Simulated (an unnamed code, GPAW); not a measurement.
## Sn chain with an H atom bridging one bond: current against bias, fitted and tested on a withheld row

System: Sn chain with an H atom bridging one bond, 12 Sn and 1 H in the cell. Cell as run: a = 9.000, b = 9.000, c = 33.200 Å, angles 90.0, 90.0, 90.0°, 13 atoms.

Method: unnamed-code plane waves; relaxation of the junction with the lead ends held; PAW set soft_1; GPAW LCAO, PAW setups; Landauer transmission from Green's functions with principal layers (ASE), zero bias (GPAW 26.7.0). Settings shared by all rows: DZP basis, PBE, grid spacing 0.2 Å, smearing width 0.1 eV, energies (-2, 2, 0.025) eV, broadening 0.0001 eV, 1×1×3 SCF mesh, 14 k-points along the leads, period 8.25 Å, temperature 300 K. The run had no spin polarisation, so a magnetic state, which chains and small molecules with open shells often have, wasn't tested. Spin-orbit coupling is left out, which matters for the heavy atoms here. The currents use the zero-bias T(E) throughout, which holds only while the bias is small against the distance to the nearest feature.

Current through one cell, from the zero-bias transmission. not self-consistent under bias; the bias window is split evenly.

Computed values, one withheld:

```
bias (V)  current (μA)
     0.1          14.7
     0.2          29.5
     0.5          73.7
       1         147.4
     1.5             ?
       2         272.3
```

Fit the rows given and predict the current at bias = 1.5 V.

**Law.** With a transmission fixed at zero bias and a window split evenly, the current is odd in the bias: the first term is the conductance and the next ones follow the change of the transmission across the window. In symbols, I = c1 V + c3 V³ + c5 V⁵, with current in μA.

**Fit.** Least squares on 5 rows gives c1 = 147.209, c3 = 1.1725 and c5 = -0.98433.

```
bias (V)  computed     fit  computed − fit
     0.1      14.7   14.72           -0.02
     0.2      29.5   29.45            0.05
     0.5      73.7   73.72           -0.02
       1     147.4  147.40            0.00
       2     272.3  272.30            0.00
```

In this fit the linear term is a conductance of 1.9 G₀ (G₀ = 77.48 μS).

**Prediction.** At bias = 1.5 V the law predicts 217.30 μA. The computed value is 217.1 μA, 0.20 below the prediction (0.1 % of it). The row lies between fitted rows, so this is an interpolation. The miss is 7.6 times the rms residual of the fit, 0.03.

The run (GPAW, transmission, PBE, LCAO, Sn12H, 13 atoms, k-mesh 1×1×3, basis dzp, transverse mesh 1×1) took 63 s on 1 thread of Intel Xeon Platinum 8488C (Sapphire Rapids), shared host.

[Logs are printed without paths, hosts, clocks, repeated set-up lines and the standing remarks that a program may print on its own settings, such as how far it seeks lower states.]

[Hosts, paths, dates, database ids (printed as entryN), source tags and the programs' standing remarks are cut or masked in the printed files.]
